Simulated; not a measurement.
# Stretching the linear Be chain

Aim: how do moment and conductance of the linear Be chain follow its length?

Method: DFT PBEsol, plane waves, PAW; relaxation of a chain's period, in the first sound run; inputs show where later runs differ.

### 1. The structure

The cell holds 1 atom: 1 Be. Its edges and angles: a = 7.500 Å, b = 7.500 Å, c = 1.786 Å, α = 90.0°, β = 90.0°, γ = 90.0°. Vacuum lies along a and b. The structure's axis is c.

Structure file:

```cif
data_structure
_symmetry_space_group_name_H-M 'P 1'
_symmetry_Int_Tables_number 1
_cell_length_a 7.5000
_cell_length_b 7.5000
_cell_length_c 1.7856
_cell_angle_alpha 90.000
_cell_angle_beta 90.000
_cell_angle_gamma 90.000
_cell_volume 100.44
loop_
_atom_site_label
_atom_site_type_symbol
_atom_site_fract_x
_atom_site_fract_y
_atom_site_fract_z
_atom_site_occupancy
Be1 Be 0.50000 0.50000 0.00000 1
```

### 2. Relaxation of atoms and period

Band widths follow the bond lengths, so the chain is relaxed first. The atoms and the third cell vector are free; the box across stays fixed as vacuum. Moments are seeded so that a magnetic state can form if it lies lower. A Fermi-Dirac smearing is set since the result may be a metal. The pressure printed is a third of the stress's trace over the whole box, vacuum included; only the stress along the axis is relaxed.

The input, input.yaml:

```yaml
crystal:
  lattice:
    - [7.5, 0.0, 0.0]
    - [0.0, 7.5, 0.0]
    - [0.0, 0.0, 1.7856]
  atoms:
    - { symbol: Be, position: [0.5, 0.5, 0.0], spin: 0.5 }
magnetization:
  spin_polarized: true
kpoints:
  mp_grid: { grid: [1, 1, 45] }
scf:
  occupations: { method: fermi_dirac, width: 0.05 }
hamiltonian:
  xc: pbesol
relax:
  cell: { fix: [a, b, alpha, beta, gamma] }
  max_steps: 60
```

Started as:

```bash
$ dft run input.yaml --threads 4 --pin off --max-ram 8192MiB --backend cpu --events-out ev --progress --plain --runs-dir out
```

Numbers of over 12 decimals in the logs are rounded to 6 here.

What it wrote:

```text
Engine: dft, aarch64-unknown-linux-gnu
Pseudopotentials: kind: paw
Pseudopotential: Be, paw, valence charge 2, recommended cutoff 420 eV (normal), Be.paw
Functional definition: PBEsol
  exchange = pbesol_x
  correlation = pbesol_c
Crystal: 1 atoms, lattice volume = 100.440 Å³
Basis set: ecut = 420 eV, 1925 PW (Γ), exchange–correlation on 108×108×24 points (8 copies of the dense FFT grid, shifted against one another)
Bands: 6, of which v1, the nominal top of the filled ones, is band 1 counted from 1 (0 counted from 0)
Symmetry: 16 space group operations
Space group: P4/mmm (ITA 123), of the structure as read, at distance tolerance 4.6e-5 Å
Magnetic group: BNS 123.339 (UNI 999), of the structure as read, at distance tolerance 4.6e-5 Å
k-points: 23 of 45
Non-local potential: Be, projectors of the file, l = 0: 2, l = 1: 2, l = 2: 1
PAW form: soft (Blöchl's): semilocal exchange-correlation on the pseudo side does not see the compensation charge
PAW frozen core: Be, regenerated for the run's functional, and the local potential with it (the file was generated under x = pbe(κ = 0.804, μ = 0.219515), c = pbe(β = 0.066725))
PAW one-centre angular grid: Be, 110 points (default); XC on 64 Gauss nodes
Initial density: superposition of atomic densities (neutral atoms: chi_scale 0, normalization atom)
Starting moments: Σ|m| = 0.5 μB on 1 of 1 site
Initial wavefunctions: pseudopotential atomic-orbital guess
Functional: x = pbesol(κ = 0.804, μ = 0.123457), c = pbesol(β = 0.046)
SCF iter   1: F=—  HF=-87.752686 eV  |F-HF|=—  |Δ(HF+E_count)|=         —  Δρ=2.18e-2 (↑1.74e-2 ↓2.18e-2)  dr2=1.96e0  dr2_m=3.33e-2  M=0.008 μB ∫|m|=0.015 μB  β_m=0.30  ethr=3.10e-3  ⟨swp⟩=5.9  Hψ=3076  notcnv=0
preconditioner: auto → none  [insulator: Δε(μ)=0.304 eV  Ē_g=9.898 eV  σ=0.050 eV  W_gap=0.90  n_scr=8 (ndim 8)  ℏωp=5.2 eV  f_vac=0.490  D(μ)=0.16/eV (n_scr^D=0)  ε∞_Penn≈1.3]
SCF iter   2: F=—  HF=-87.324509 eV  |F-HF|=—  |Δ(HF+E_count)|=   4.28e-1  Δρ=9.97e-3 (↑9.97e-3 ↓9.79e-3)  dr2=5.01e-1  dr2_m=4.72e-3  M=0.162 μB ∫|m|=0.162 μB  β_m=0.30  ethr=3.10e-3  ⟨swp⟩=2.6  Hψ=852  notcnv=0  defer=23
preconditioner: auto → LDOS  [metal: Δε(μ)=0.023 eV  Ē_g=9.149 eV  σ=0.050 eV  W_gap=0.11  n_scr=8 (ndim 8)  ℏωp=5.2 eV  f_vac=0.524  D(μ)=1.39/eV (n_scr^D=8)]
spin=Collinear: LDOS preconditioning applied to the charge; magnetization (m = ρ↑ − ρ↓) channel mixes plain (no charge-response kernel on spin).
SCF iter   3: F=—  HF=-87.209115 eV  |F-HF|=—  |Δ(HF+E_count)|=   1.15e-1  Δρ=3.05e-3 (↑1.97e-3 ↓3.05e-3)  dr2=4.07e-2  dr2_m=9.14e-4  M=0.374 μB ∫|m|=0.374 μB  β_m=1.00  ethr=3.10e-3  ⟨swp⟩=2.3  Hψ=502  notcnv=0  defer=23
SCF iter   4: F=—  HF=-87.201873 eV  |F-HF|=—  |Δ(HF+E_count)|=   7.24e-3  Δρ=2.09e-3 (↑2.09e-3 ↓8.69e-4)  dr2=2.31e-3  dr2_m=1.61e-3  M=0.385 μB ∫|m|=0.385 μB  β_m=1.00  ethr=2.04e-3  ⟨swp⟩=2.7  Hψ=443  notcnv=0  defer=29
SCF iter   5: F=—  HF=-87.207775 eV  |F-HF|=—  |Δ(HF+E_count)|=   5.90e-3  Δρ=1.64e-3 (↑5.89e-4 ↓1.64e-3)  dr2=3.25e-3  dr2_m=9.35e-4  M=0.431 μB ∫|m|=0.431 μB  β_m=1.00  ethr=1.16e-4  ⟨swp⟩=2.3  Hψ=499  notcnv=0  defer=33
SCF iter   6: F=—  HF=-87.209306 eV  |F-HF|=—  |Δ(HF+E_count)|=   1.53e-3  Δρ=7.88e-4 (↑4.56e-4 ↓7.88e-4)  dr2=3.32e-4  dr2_m=2.84e-4  M=0.446 μB ∫|m|=0.446 μB  β_m=1.00  ethr=1.16e-4  ⟨swp⟩=2.0  Hψ=360  notcnv=0  defer=33
SCF iter   7: F=—  HF=-87.210024 eV  |F-HF|=—  |Δ(HF+E_count)|=   7.18e-4  Δρ=3.87e-4 (↑3.87e-4 ↓8.85e-5)  dr2=1.45e-4  dr2_m=4.07e-5  M=0.450 μB ∫|m|=0.450 μB  β_m=0.30  ethr=1.66e-5  ⟨swp⟩=2.0  Hψ=451  notcnv=0  defer=33
Mixer restart at iter 7: flushing history
spin-set hold released at iteration 7 (site moments contracting): the magnetisation degrees of freedom join the quasi-Newton model from the next iteration; the mixer history was flushed
SCF iter   8: F=—  HF=-87.210062 eV  |F-HF|=—  |Δ(HF+E_count)|=   3.83e-5  Δρ=2.96e-4 (↑2.96e-4 ↓8.24e-5)  dr2=7.91e-5  dr2_m=2.54e-5  M=0.451 μB ∫|m|=0.451 μB  β_m=0.65  ethr=7.25e-6  ⟨swp⟩=1.4  Hψ=262  notcnv=0  defer=33
SCF iter   9: F=—  HF=-87.210111 eV  |F-HF|=—  |Δ(HF+E_count)|=   4.84e-5  Δρ=4.49e-5 (↑4.40e-5 ↓4.49e-5)  dr2=7.69e-7  dr2_m=1.19e-6  M=0.454 μB ∫|m|=0.454 μB  β_m=0.82  ethr=3.96e-6  ⟨swp⟩=1.5  Hψ=300  notcnv=0  defer=32
SCF iter  10: F=—  HF=-87.209980 eV  |F-HF|=—  |Δ(HF+E_count)|=   1.31e-4  Δρ=1.89e-5 (↑1.09e-5 ↓1.89e-5)  dr2=1.96e-7  dr2_m=1.65e-7  M=0.455 μB ∫|m|=0.455 μB  β_m=0.91  ethr=3.84e-8  ⟨swp⟩=2.0  Hψ=351  notcnv=0  defer=32
SCF iter  11: F=—  HF=-87.209981 eV  |F-HF|=—  |Δ(HF+E_count)|=   4.61e-7  Δρ=6.24e-6 (↑3.46e-6 ↓6.24e-6)  dr2=5.48e-8  dr2_m=7.87e-9  M=0.456 μB ∫|m|=0.456 μB  β_m=0.96  ethr=5.00e-9  ⟨swp⟩=3.7  Hψ=531  notcnv=0
SCF iter  12: F=—  HF=-87.209981 eV  |F-HF|=—  |Δ(HF+E_count)|=   3.74e-8  Δρ=1.36e-6 (↑3.80e-7 ↓1.36e-6)  dr2=4.40e-9  dr2_m=4.54e-10  M=0.456 μB ∫|m|=0.456 μB  β_m=0.98  ethr=2.74e-9  ⟨swp⟩=3.3  Hψ=509  notcnv=0
SCF iter  13: F=-87.209981 eV  HF=-87.209981 eV  |F-HF|=4.62e-11  |Δ(HF+E_count)|=  6.17e-10  Δρ=1.74e-7 (↑1.74e-7 ↓1.55e-7)  dr2=1.60e-10  dr2_m=1.50e-12  M=0.456 μB ∫|m|=0.456 μB  ethr=2.20e-10  ⟨swp⟩=2.8  Hψ=477  notcnv=0
SCF 1 converged in 13 iterations: F = -87.209981 eV  dr2 = 1.60e-10
  greatest PAW one-centre occupation: 0.575 electrons in one spin orbital (limit 2), on the Be atom at site 0 (counted from 0), in its partial waves of l = 1
relax step   1: F+E_penalty+E_count = -87.20998063 eV  Δ(F+E_penalty+E_count) = +0.000e0 eV  max|allowed force component| = 0.000e0 eV/Å  Δτ_max = 0.0000 Å  P = +3.298 GPa  Ω = 100.440 Å³  fix = [a, b, alpha, beta, gamma]  reactions: a -0.009, b -0.009 GPa  (13 SCF iters, dr2 threshold 1.00e-7 eV, accepted)
Crystal: 1 atoms, lattice volume = 105.336 Å³
Basis set: ecut = 420 eV, 2031 PW (Γ), exchange–correlation on 108×108×24 points (8 copies of the dense FFT grid, shifted against one another)
Initial density: handed on by an earlier stage of this run
Starting moments: Σ|m| = 0.5 μB on 1 of 1 site; this step starts from the density that it was given
Initial wavefunctions: those handed on with the density
iter 1 solved again at ethr=5.60e-4 eV; its pass at ethr=3.10e-3 eV (dr2=1.12e-2 eV) is discarded
SCF iter   1: F=—  HF=-87.460641 eV  |F-HF|=—  |Δ(HF+E_count)|=         —  Δρ=2.02e-3 (↑2.02e-3 ↓6.60e-4)  dr2=1.11e-2  dr2_m=5.58e-4  M=0.423 μB ∫|m|=0.423 μB  β_m=0.30  ethr=5.60e-4  ⟨swp⟩=1.0  Hψ=3421  notcnv=0
preconditioner: auto → LDOS  [metal: Δε(μ)=0.104 eV  Ē_g=8.086 eV  σ=0.050 eV  W_gap=0.48  n_scr=8 (ndim 8)  ℏωp=5.1 eV  f_vac=0.563  D(μ)=1.11/eV (n_scr^D=8)]
[...]
iter 9 did not close the SCF: its close was put off for a magnetic moment that had not settled (scf_convergence_deferred on its scf_iter line)
SCF iter   9: F=-87.623964 eV  HF=-87.623964 eV  |F-HF|=4.62e-12  |Δ(HF+E_count)|=   1.23e-9  Δρ=3.59e-7 (↑1.71e-7 ↓3.59e-7)  dr2=2.44e-10  dr2_m=4.12e-11  M=0.193 μB ∫|m|=0.193 μB  β_m=1.00  ethr=3.77e-11  ⟨swp⟩=1.0  Hψ=742  notcnv=0
SCF iter  10: F=-87.623964 eV  HF=-87.623964 eV  |F-HF|=1.90e-12  |Δ(HF+E_count)|=  8.15e-11  Δρ=5.93e-8 (↑3.53e-8 ↓5.93e-8)  dr2=9.31e-12  dr2_m=5.61e-13  M=0.193 μB ∫|m|=0.193 μB  ethr=1.22e-11  ⟨swp⟩=1.0  Hψ=741  notcnv=0
SCF 3 converged in 10 iterations: F = -87.623964 eV  dr2 = 9.31e-12
  greatest PAW one-centre occupation: 0.463 electrons in one spin orbital (limit 2), on the Be atom at site 0 (counted from 0), in its partial waves of l = 0
relax step   3: F+E_penalty+E_count = -87.62396418 eV  Δ(F+E_penalty+E_count) = -1.634e-1 eV  max|allowed force component| = 0.000e0 eV/Å  Δτ_max = 0.0000 Å  P = +1.359 GPa  Ω = 110.233 Å³  energy of the carried Pulay correction = -1.720e-4 eV  fix = [a, b, alpha, beta, gamma]  reactions: a -0.049, b -0.049 GPa  (10 SCF iters, dr2 threshold 1.00e-7 eV, accepted)
[...]
relax step   4: F+E_penalty+E_count = -87.72395254 eV  Δ(F+E_penalty+E_count) = -9.999e-2 eV  max|allowed force component| = 0.000e0 eV/Å  Δτ_max = 0.0000 Å  P = +0.674 GPa  Ω = 115.255 Å³  energy of the carried Pulay correction = -2.565e-4 eV  fix = [a, b, alpha, beta, gamma]  reactions: a -0.081, b -0.081 GPa  (12 SCF iters, dr2 threshold 1.00e-7 eV, accepted)
[...]
relax step   5: F+E_penalty+E_count = -87.76265511 eV  Δ(F+E_penalty+E_count) = -3.870e-2 eV  max|allowed force component| = 0.000e0 eV/Å  Δτ_max = 0.0000 Å  P = +0.058 GPa  Ω = 120.277 Å³  energy of the carried Pulay correction = -3.390e-4 eV  fix = [a, b, alpha, beta, gamma]  reactions: a -0.092, b -0.092 GPa  (8 SCF iters, dr2 threshold 1.00e-7 eV, accepted)
[...]
relax step   6: F+E_penalty+E_count = -87.76388109 eV  Δ(F+E_penalty+E_count) = -1.226e-3 eV  max|allowed force component| = 0.000e0 eV/Å  Δτ_max = 0.0000 Å  P = -0.046 GPa  Ω = 121.264 Å³  energy of the carried Pulay correction = -3.549e-4 eV  fix = [a, b, alpha, beta, gamma]  reactions: a -0.093, b -0.093 GPa  (7 SCF iters, dr2 threshold 1.00e-7 eV, accepted)
[...]
relax step   7: F+E_penalty+E_count = -87.76601218 eV  Δ(F+E_penalty+E_count) = -2.131e-3 eV  max|allowed force component| = 0.000e0 eV/Å  Δτ_max = 0.0000 Å  P = -0.032 GPa  Ω = 121.264 Å³  fix = [a, b, alpha, beta, gamma]  reactions: a -0.088, b -0.088 GPa  stress off target by 8.02e-2 GPa on what of the cell is left free  SCF on the basis re-selected at this cell (its energy is not comparable with the rows above)  (5 SCF iters)
[...]
relax step   8: F+E_penalty+E_count = -87.76607519 eV  Δ(F+E_penalty+E_count) = -6.301e-5 eV  max|allowed force component| = 0.000e0 eV/Å  Δτ_max = 0.0000 Å  P = -0.056 GPa  Ω = 121.507 Å³  energy of the carried Pulay correction = -2.552e-6 eV  fix = [a, b, alpha, beta, gamma]  reactions: a -0.088, b -0.088 GPa  (6 SCF iters, dr2 threshold 1.61e-8 eV, accepted)
iter 1 solved again at ethr=6.85e-7 eV; its pass at ethr=3.10e-3 eV (dr2=1.37e-5 eV) is discarded
SCF iter   1: F=—  HF=-87.766080 eV  |F-HF|=—  |Δ(HF+E_count)|=         —  Δρ=3.24e-7 (↑3.24e-7 ↓3.23e-7)  dr2=5.30e-11  dr2_m=1.92e-13  M=-0.000 μB ∫|m|=0.000 μB  β_m=0.30  ethr=6.85e-7  ⟨swp⟩=2.7  Hψ=3426  notcnv=0
eigensolver tolerance schedule: the retry pair's looser diagonalisation over-reported the residual by 258580.43 of it (diagonalisation noise at an unbounded share of the residual, at the tolerance the schedule requests for it); recorded, not acted on — ethr = c·dr2/N_el stays at c = 1.0e-1
preconditioner: auto → none  [insulator: Δε(μ)=0.351 eV  Ē_g=7.056 eV  σ=0.050 eV  W_gap=0.94  n_scr=8 (ndim 8)  ℏωp=4.8 eV  f_vac=0.559  D(μ)=0.20/eV (n_scr^D=0)  ε∞_Penn≈1.5]
SCF iter   2: F=—  HF=-87.766080 eV  |F-HF|=—  |Δ(HF+E_count)|=   4.19e-8  Δρ=2.25e-7 (↑2.24e-7 ↓2.25e-7)  dr2=2.09e-11  dr2_m=1.18e-13  M=-0.000 μB ∫|m|=0.000 μB  β_m=0.48  ethr=2.65e-12  ⟨swp⟩=3.1  Hψ=406  notcnv=0
SCF iter   3: F=-87.766080 eV  HF=-87.766080 eV  |F-HF|=5.36e-10  |Δ(HF+E_count)|=   8.68e-9  Δρ=7.64e-8 (↑7.64e-8 ↓7.60e-8)  dr2=2.70e-12  dr2_m=3.38e-14  M=-0.000 μB ∫|m|=0.000 μB  ethr=1.00e-12  ⟨swp⟩=5.6  Hψ=661  notcnv=0
the starting moments were not kept: the SCF closed with an absolute magnetisation of 1.7e-7 μB, where they sum to 0.5 μB in size (1 site). That is at most 0.1 of that sum. Measured as dr2_m measures the in/out step, that magnetisation stands 8.1e-15 eV from none, at or under the dr2_threshold of 1.0e-11 eV: it is no larger than a step whose dr2_m would equal this threshold.
SCF 9 converged in 3 iterations: F = -87.766080 eV  dr2 = 2.70e-12
relax step   9: F+E_penalty+E_count = -87.76607962 eV  Δ(F+E_penalty+E_count) = -4.431e-6 eV  max|allowed force component| = 0.000e0 eV/Å  Δτ_max = 0.0000 Å  P = -0.056 GPa  Ω = 121.507 Å³  fix = [a, b, alpha, beta, gamma]  reactions: a -0.088, b -0.088 GPa  stress off target by 6.50e-3 GPa on what of the cell is left free  SCF on the basis re-selected at this cell (its energy is not comparable with the rows above)  (3 SCF iters)
basis re-selected at this cell: Δ(F+E_penalty+E_count) = -4.431e-6 eV, ΔP = +0.000 GPa vs the last step (what re-selecting the basis moved, of the pressure what is left beyond the Pulay correction that the steps carried, after the strain that the cell walked since its last selection, with what the two solves' SCF thresholds leave and, on support functions, any second-order correction that the steps lacked; it is no measure of the basis error at this ecutwfc). This SCF's stress stands 6.50e-3 GPa from its target on what of the cell is left free (relax.cell.stress_tol is 5.00e-2 GPa) and its largest allowed force component is 0.00e0 eV/Å (relax.f_tol is 1.00e-2 eV/Å): [rest of the remark cut]
SCF converged after 3 iterations
Magnetization: -0.0000 μB (1.0000 up, 1.0000 down)
Absolute magnetization: 0.0000 μB (∫|ρ↑−ρ↓|, with the PAW one-centre terms)
Spin contamination: 0.0000 ħ² per cell (⟨S²⟩ above its minimum at these occupations)
Per-site moments (μB) at R_I (Å): [(-4.83421889071499e-8, 0.891051)]
Free energy (F): -87.766080 eV
Harris-Foulkes:  -87.766080 eV  (|F-HF|=5.36e-10)
Internal energy: -87.763576 eV  (E = F + TS)
E sigma→0 (E₀):  -87.764828 eV
Entropy (-TS):   -0.002504 eV (-2.504 meV/atom)
Fermi energy:    -2.361648 eV
--- Per-component energies (eV) ---
  E_band       = -9.430824
  E_kinetic    = 15.096323
  E_local      = -47.924510  (includes V_loc(G=0)·N_el)
  E_nonlocal   = 5.737865
  E_hartree    = 17.828991
  E_xc         = -16.375684
  E_vxc        = -16.561138  (∫ρ·V_xc dr)
  E_paw        = -57.290439  (= ΣΔE_a)
  E_vpaw       = -1.437341  (= ΣTr[D̂ρ^β])
  E_aug_tail   = -0.000000  (compensation charges beyond the density's cutoff)
  E_ewald      = -4.845652
  E_core_change = 0.009531  (= ΣΔE_core)
  E_smearing   = -0.002504  (= −TS)
  E_closure    = -0.000000  (closes the sum)
  Σ components = -87.766080   (vs F -87.766080, Δ=0.00e0)
--- Forces (eV/Å), atoms counted from 1 ---
  atom   1  Be     0.00000000    -0.00000000     0.00000000
  max |Σ_I F_I| component: 1.28e-30 eV/Å
--- Stress (GPa, compression-positive) ---
       -0.087937       0.000000       0.000000
        0.000000      -0.087937       0.000000
        0.000000       0.000000       0.006503
  P = ⅓ Tr σ = -0.0565 GPa (-0.565 kbar)
--- Relaxed structure (7 steps of the walk, 7 accepted, 2 SCFs on fresh bases) ---
  F+E_penalty+E_count = -87.76607962 eV   max|allowed force component| = 0.000e0 eV/Å   (the final SCF, on the basis selected at the relaxed cell)
  cell:  # Å, volume = 121.5069 Å³
    - [7.5, 0.0, 0.0]
    - [0.0, 7.5, 0.0]
    - [0.0, 0.0, 2.160123]
  atoms:
    - { symbol: Be, position: [0.5, 0.5, 0.0] }
```

It took 6.9 s on 4 threads of Arm Neoverse V1, shared host; peak memory 0.33 GiB; 22 s of CPU time.

Step by step:

```
step  energy less that of the first step (eV)  largest force component (eV/Å)  pressure (GPa)  volume (Å³)
   1                                   0.0000                          0.0000            3.30       100.44
   2                                  -0.2506                          0.0000            2.20       105.34
   3                                  -0.4140                          0.0000            1.36       110.23
   4                                  -0.5140                          0.0000            0.67       115.25
   5                                  -0.5527                          0.0000            0.06       120.28
   6                                  -0.5539                          0.0000           -0.05       121.26
  7*                                  -0.5560                          0.0000           -0.03       121.26
   8                                  -0.5561                          0.0000           -0.06       121.51
  9*                                  -0.5561                          0.0000           -0.06       121.51
```

Relaxation steps marked * repeat the geometry before them on a plane-wave basis chosen anew for their cell, so energy and pressure can jump there.

```
cell as run  before  after   change
      c (Å)   1.786  2.160  +21.0 %
```

Final coordinates:

```xyz
1
Lattice="7.5000 0.0000 0.0000 0.0000 7.5000 0.0000 0.0000 0.0000 2.1601" Properties=species:S:1:pos:R:3
Be    3.7500    3.7500    0.0000
```

Numbers from this step:

```yaml
energy_at_zero_smearing: -87.7648 eV
cell_length_along_the_wire: 2.160 Å
```

The cell's length comes to 2.160 Å with no moment. That is +21 % against the start, more than a small adjustment.

The cell grew by 21.0 % in its periodic edges.

(Part 1 of 3 ends here.)

[Logs are printed without paths, hosts, clocks, repeated set-up lines and the standing remarks that a program may print on its own settings, such as how far it seeks lower states.]

[Hosts, paths, dates, database ids (printed as entryN), source tags and the programs' standing remarks are cut or masked in the printed files.]
